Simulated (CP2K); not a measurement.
Two runs for the C K edge of diethyl ether. Run A: CP2K XAS_TDP, all-electron GAPW, PBEh(45%), aug-cc-pVDZ, TDA, no relativity. Run B differs in one setting.

First lines with a strength over 0.0015. A:

| atom | energy (eV) | states | strength, one atom |
| --- | --- | --- | --- |
| C1 (bonded to C and 3 H) | 283.56 | 1 | 0.0065 |
|  | 284.31 | 1 | 0.0143 |
|  | 284.34 | 1 | 0.0150 |
|  | 284.61 | 1 | 0.0046 |
|  | 285.18 | 1 | 0.0023 |
| C2 (bonded to C, O and 2 H) | 284.97 | 1 | 0.0174 |
|  | 285.56 | 1 | 0.0220 |
|  | 285.83 | 1 | 0.0244 |
|  | 286.10 | 1 | 0.0030 |
|  | 286.32 | 1 | 0.0058 |

B:

| atom | energy (eV) | states | strength, one atom |
| --- | --- | --- | --- |
| C1 (bonded to C and 3 H) | 288.30 | 1 | 0.0111 |
|  | 288.95 | 1 | 0.0309 |
|  | 289.03 | 1 | 0.0306 |
|  | 289.67 | 1 | 0.0030 |
|  | 290.36 | 1 | 0.0064 |
| C2 (bonded to C, O and 2 H) | 289.50 | 1 | 0.0456 |
|  | 290.12 | 1 | 0.0263 |
|  | 290.30 | 1 | 0.0376 |
|  | 291.55 | 1 | 0.0019 |
|  | 292.06 | 1 | 0.0065 |

Which was it: GW2X switched on, the functional, scalar relativity switched on, the basis?

The functional (functional from PBEh(45%) to PBEh(60%); the lines alone don't name the new value). A functional moves all lines by electronvolts and changes their spacings and strengths. Against PBEh(45%) in aug-cc-pVDZ, the leading lines move by +4.74 eV (C1, to 288.30) and +4.53 eV (C2, to 289.50); the strength of C1's goes from 0.0065 to 0.0111. The next line of C1 over the strength cut lies 0.65 eV higher, against 0.75.

Run times and hardware (CP2K, core-level spectrum, C4H10O, 15 atoms, basis aug-cc-pVDZ), all on 2 threads of Arm Neoverse V1, shared host:

| level | wall time |
| --- | --- |
| PBEh(45%), all-electron | 97 s |
| PBEh(60%), all-electron | 1.7 min |

[Hosts, paths, dates, database ids (printed as entryN), source tags and the programs' standing remarks are cut or masked in the printed files.]
